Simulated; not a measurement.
# The MXene Ti3C2 with S ends: bands and core levels, part 2 of 3

Wanted: the XPS lines and the band structure of the MXene Ti3C2 with S ends.

DFT, LDA, plane-wave PAW, default files, scalar-relativistic.

So far, work function, upper face (eV): step 2 (relaxation) 6.34.

In doubt: the core-hole state may not be the lowest (step 4), which bears on core levels.

### Step 3. Bands by layer (continued)

Maxima picked by a test of local sharpness, so broad peaks and shoulders can be missing; peaks within 0.45 eV of a curve's cut are left out. Valence peaks, by row:

```
photon energy (eV)  binding energy (eV)  height (% of the maximum within 13 eV)  main shell  its share (%)
              40.8                11.45                                   9.461       Ti 3d          47.65
              40.8                 9.55                                   20.89       Ti 3d          56.31
              40.8                 3.75                                   43.49       Ti 3d          60.31
              40.8                 2.55                                     100       Ti 3d          73.25
              40.8                 0.15                                   24.91       Ti 3d          79.26
              1487                 11.5                                     100        S 3s          93.04
              1487                 9.55                                   46.94        C 2s          67.66
              1487                  4.1                                   47.15        S 3p          62.34
              1487                 3.85                                   47.01        S 3p          61.52
              1487                  2.4                                   63.86        S 3p          53.24
              1487                 1.85                                   57.35        S 3p          62.94
              1487                  1.4                                   60.61        S 3p          72.64
              1487                  0.2                                   25.74        S 3p          72.57
              5950                 11.5                                     100        S 3s          95.25
              5950                  9.6                                   28.68        C 2s          53.22
              5950                  4.1                                   20.37        S 3p          46.16
              5950                 2.35                                   20.47        S 3p          53.51
              5950                 1.85                                   20.04        S 3p          57.62
              5950                  1.4                                   21.58        S 3p          65.28
              9252                 11.5                                     100        S 3s          95.33
              9252                  9.6                                   26.24        C 2s           48.3
              9252                  4.1                                   17.16        S 3p          37.11
              9252                 2.35                                   15.74        S 3p          47.12
              9252                  1.9                                   15.55        S 3p          49.76
              9252                  1.4                                   16.47        S 3p          57.93
```

The planar mean, electrostatic potential oscillates, so the rows of the table below give means over windows of 1 Å about each position, cut where the curve ends. Its maxima inside the range that stand out by 2 % of the span (Å: eV): 8.1: -4.84, 9.7: -7.58, 10.7: -6.60, 12.1: -6.60, 13.1: -7.58, 14.7: -4.84. Its minima: 7.6: -8.08, 9.0: -11.0, 10.1: -8.89, 11.4: -10.9, 12.7: -8.89, 13.8: -11.0, 15.2: -8.08.

From the Fermi level. Planar mean, electrostatic potential against z; means over each step:

```
z (Å)  planar mean, electrostatic potential (eV)
    0                                       6.36
    1                                       6.36
    2                                       6.36
    3                                       6.36
    4                                       6.36
    5                                       6.32
    6                                       5.44
    7                                      -3.74
    8                                      -6.48
    9                                      -9.80
   10                                      -8.10
   11                                      -8.78
   12                                      -8.16
   13                                      -8.37
   14                                      -9.30
   15                                      -6.75
   16                                      -1.35
   17                                       5.88
   18                                       6.34
   19                                       6.36
   20                                       6.36
   21                                       6.36
   22                                       6.36
```

Shapes are the site's partial DOS without matrix elements, which overweights lines from ligand s bands. Table of intensity by emission energy less the core level's binding energy, zero at the Fermi level; read off at these points; 7 of 10 lines; values in % of the unpolarised maximum:

```
emission energy less the core level's binding energy (eV)  S K-beta  S K-beta, E along x  S K-beta, E along y  S K-beta, E along z  S L2,3  Ti L-alpha     C K
                                                    -15.0     0.509                0.542                0.542                0.440    3.28       0.360  0.0970
                                                    -14.0     0.819                0.923                0.923                0.610    10.8       0.626   0.147
                                                    -13.0      1.74                 2.09                 2.09                 1.04    42.9        1.65   0.298
                                                    -12.0      2.68                 3.08                 3.08                 1.87    89.0        4.82   0.472
                                                    -11.0      2.04                 2.08                 2.08                 1.97    62.8        5.99   0.779
                                                    -10.0      1.66                 1.62                 1.62                 1.76    13.1        11.7    1.26
                                                     -9.0      1.87                 1.89                 1.89                 1.82    5.30        9.94   0.842
                                                     -8.0      2.47                 2.60                 2.60                 2.19    2.01        2.34   0.628
                                                     -7.0      4.33                 4.76                 4.76                 3.47    1.23        1.97    1.09
                                                     -6.0      11.9                 14.0                 14.0                 7.62    1.20        5.43    4.91
                                                     -5.0      39.4                 47.8                 47.8                 22.5    3.09        20.8    22.8
                                                     -4.0      70.8                 74.3                 74.3                 63.8    5.32        41.7    56.6
                                                     -3.0      76.5                 66.6                 66.6                 96.3    4.87        77.5    85.0
                                                     -2.0      96.5                 76.0                 76.0                  137    7.06        84.3    71.1
                                                     -1.8      98.8                 78.9                 78.9                  138    6.96        74.7    59.1
                                                     -1.6      99.9                 81.5                 81.5                  137    6.65        65.8    49.1
                                                     -1.3      97.6                 83.8                 83.8                  125    5.76        54.8    36.4
                                                     -1.0      89.0                 82.1                 82.1                  102    4.41        46.8    25.5
                                                      0.0      36.5                 39.4                 39.4                 27.9   0.772        20.0    8.04
                                                      1.0      7.90                 7.92                 7.92                 7.37   0.218        2.31   0.898
```

The spectra weight each projected shell by its atomic cross section (Dirac–Hartree–Slater) and angular factor, for unpolarised light with the analyser at 45° from the beam. Broadening, on top of any smearing of the DOS itself: a Gaussian of 0.1 eV and a Lorentzian of 0.05 eV plus 0.05 times the binding energy (full widths), Fermi edge at 300 K. Each atom is damped by exp[−depth/(λ cos θ)], θ = 0° from the normal, λ from the universal curve. Curves are cut 10 eV under the photon energy, above any shell that the free atom's threshold puts out of reach, or at the lower edge of the window: 15.3 eV at 40.8 eV, 15.3 eV at 1486.7 eV, 15.3 eV at 5950 eV and 15.3 eV at 9251.7 eV. A star in tables and legends marks shells that hold the states left over by the projection (0.9 % of the filled ones), a stand-in for orbitals that the files don't project on. Dipole terms alone, which is rough above 3 keV; no background, satellites or final-state effects.

How the area divides among the shells (%):

```
shell  40.8 eV  1486.7 eV  5950 eV  9251.7 eV
 S 3s      3.1       42.4     66.4       71.0
 S 3p      6.5       30.5     14.9       10.8
Ti 4s      0.3        4.3      8.9       10.3
Ti 3d     67.7       11.5      1.8        0.9
 C 2s      4.5       10.0      7.4        6.6
 C 2p     17.8        1.0      0.2        0.1
```

Regions along c: top from 13.2 to 19.3 Å, middle from 10.3 to 12.5 Å.

States with weight above 0.08 nearest the zero at K of the zone, within the window kept, -5.8 to 2.7 eV (levels that the program groups as degenerate share a row):

```
E (eV)  weight, total  weight, top  weight, middle
 -4.28           1.00         0.12            0.27
 -4.22           2.00         0.93            0.07
 -4.15           2.00         0.49            0.53
 -3.10           1.00         0.17            0.17
 -2.95           2.00         0.61            0.52
 -2.26           2.00         0.37            0.86
 -2.12           1.00         0.48            0.01
 -2.10           1.00         0.48            0.01
  2.12           2.00         0.60            0.58
  2.26           1.00         0.15            0.59
```

States with weight above 0.08 nearest the zero at Γ of the zone, within the window kept, -5.8 to 2.7 eV (levels that the program groups as degenerate share a row):

```
E (eV)  weight, total  weight, top  weight, middle
 -2.80           2.00         0.29            0.81
 -2.07           1.00         0.35            0.18
 -1.72           2.00         0.67            0.15
 -0.53           1.00         0.36            0.15
  0.01           2.00         0.68            0.59
  0.85           2.00         0.47            0.82
  0.90           1.00         0.27            0.32
  1.47           2.00         0.83            0.08
  1.74           2.00         0.71            0.15
  2.58           2.00         0.46            1.01
```

States with weight above 0.08 nearest the zero at M of the zone, within the window kept, -5.8 to 2.7 eV (levels that the program groups as degenerate share a row):

```
E (eV)  weight, total  weight, top  weight, middle
 -2.85           1.00         0.20            0.42
 -2.79           1.00         0.14            0.36
 -2.32           1.00         0.34            0.25
 -1.95           1.00         0.29            0.12
 -1.25           1.00         0.39            0.10
 -0.87           1.00         0.35            0.19
 -0.73           1.00         0.41            0.12
 -0.14           1.00         0.32            0.13
  1.37           1.00         0.29            0.21
  2.59           1.00         0.19            0.52
```

The largest force component on a free atom is 0.029 eV/Å, so the atoms are at rest for these settings too. At the Fermi level the DOS is 2.44 states/eV a cell, and on the broadened curves Ti 3d holds 41 % of the total there.

### Step 4. Core holes

System of this step: Ti3C2S2. The cell holds 28 atoms: 8 S, 12 Ti and 8 C. Cell: a = 6.163 Å, b = 6.163 Å, c = 22.800 Å, α = 90.0°, β = 90.0°, γ = 120.0°. It derives from Ti3C2. How the cell was made: MXene sheet; termination: S; lattice typed at the start. Regions: L1, 4 atoms (4 S); L2, 4 atoms (4 Ti); L3, 4 atoms (4 C); in, 8 atoms (4 Ti and 4 C); rest, 8 atoms (4 Ti and 4 S). Vacuum lies along c.

XPS shifts tell sites apart. Each chosen atom gets a core hole in a self-consistent pass of its own, in a cell repeated 2×2×1 to part the hole from its images.

Contents of input.yaml:

```yaml
crystal:
  lattice:
    - [6.1629140397, 0.0, 0.0]
    - [-3.0814570199, 5.3372401197, 0.0]
    - [0.0, 0.0, 22.8]
  atoms:
    - { symbol: S, position: [0.3333333333, 0.1666666667, 0.6744934673] }
    - { symbol: S, position: [0.3333333333, 0.6666666667, 0.6744934673] }
    - { symbol: S, position: [0.8333333333, 0.1666666667, 0.6744934673] }
    - { symbol: S, position: [0.8333333333, 0.6666666667, 0.6744934673] }
    - { symbol: Ti, position: [0.1666666667, 0.3333333333, 0.6055297338] }
    - { symbol: Ti, position: [0.1666666667, 0.8333333333, 0.6055297338] }
    - { symbol: Ti, position: [0.6666666667, 0.3333333333, 0.6055297338] }
    - { symbol: Ti, position: [0.6666666667, 0.8333333333, 0.6055297338] }
[... 16 atom lines left out ...]
    - { symbol: S, position: [0.3333333333, 0.1666666667, 0.3255065327] }
    - { symbol: S, position: [0.3333333333, 0.6666666667, 0.3255065327] }
    - { symbol: S, position: [0.8333333333, 0.1666666667, 0.3255065327] }
    - { symbol: S, position: [0.8333333333, 0.6666666667, 0.3255065327] }
kpoints:
  mp_grid: { grid: [6, 6, 1] }
scf:
  occupations: { method: fermi_dirac, width: 0.05 }
  n_extra_bands: 8
hamiltonian:
  xc: lda
  pseudopotentials: { kind: paw }
output:
  forces: true
  write_potential: true
  volumetric_format: []
  core_levels:
    shells: { C: "1s", Ti: "2p", S: "2p" }
    counted_from: fermi_level
    add_spin: always
```

On the command line:

```console
> dft run input.yaml --threads 4 --pin off --max-ram 6144MiB --backend cpu --events-out ev --progress --plain --runs-dir out
```

Elapsed: 4.5 min, on 4 threads of Arm Neoverse V2, shared host; peak memory 3 GiB; 18 min of CPU time.

Numbers from this step:

```
free energy               : -38333.7473 eV
energy at zero smearing   : -38333.7190 eV
smearing term TS          : 0.05677 eV
Fermi energy              : 2.216 eV
symmetry operations       : 48
work function, upper face : 6.339 eV
work function, lower face : 6.339 eV
```

Levels are total-energy differences with one electron taken from the core. The electron goes to the Fermi level, so the difference is a binding energy from E_F. The hole's nearest image is 6.2 Å away.

```
atom       region  shell  level (eV)  shift (eV)  potential at nucleus, shift (V)     j lines (eV)  doubts
  S1      layer 1     2p      160.30           -                            +0.00  161.10 / 159.89       -
 Ti5      layer 2     2p      453.69       -0.12                            -0.07  457.43 / 451.82       -
  C9      layer 3     1s      278.04           -                            +0.00                -       -
Ti13  inner group     2p      453.81       +0.00                            +0.00  457.55 / 451.94       -
```

Levels of p, d and f shells are means over their two j lines, weighted by degeneracy; the splitting comes from the atom's own solve. Shifts count from the last listed atom of each element. A higher potential at the nucleus binds core electrons more tightly, so that column is a rough initial-state shift.

The Ti 2p lines of the listed atoms alone (other atoms of the cell aren't counted), as Gaussians 0.5 eV wide, no depth weighting. Intensity against Ti 2p level; read off at these points:

Ti 2p level (eV), intensity (%) and a bar:
```
  450.750          0 
  451.000          0 
  451.250          2 #
  451.500         23 #######
  451.750         85 #########################
  451.890        100 ##############################
  452.000         86 ##########################
  452.250         24 #######
  452.500          2 #
  452.750          0 
  453.000          0 
  453.250          0 
  453.500          0 
  453.750          0 
  454.000          0 
  454.250          0 
  454.500          0 
  454.750          0 
  455.000          0 
  455.250          0 
  455.500          0 
  455.750          0 
  456.000          0 
  456.250          0 
  456.500          0 
  456.750          0 
  457.000          4 #
  457.250         28 ########
  457.500         50 ###############
  457.750         25 ########
  458.000          4 #
  458.250          0 
  458.500          0
```

(Part 2 of 3 ends here.)

[Logs are printed without paths, hosts, clocks, repeated set-up lines and the standing remarks that a program may print on its own settings, such as how far it seeks lower states.]

[Hosts, paths, dates, database ids (printed as entryN), source tags and the programs' standing remarks are cut or masked in the printed files.]

[Maps of the electrostatic potential energy from the program leave out the sawtooth potential of an applied field or a dipole correction, so their vacuum need not be flat; work functions include it.]
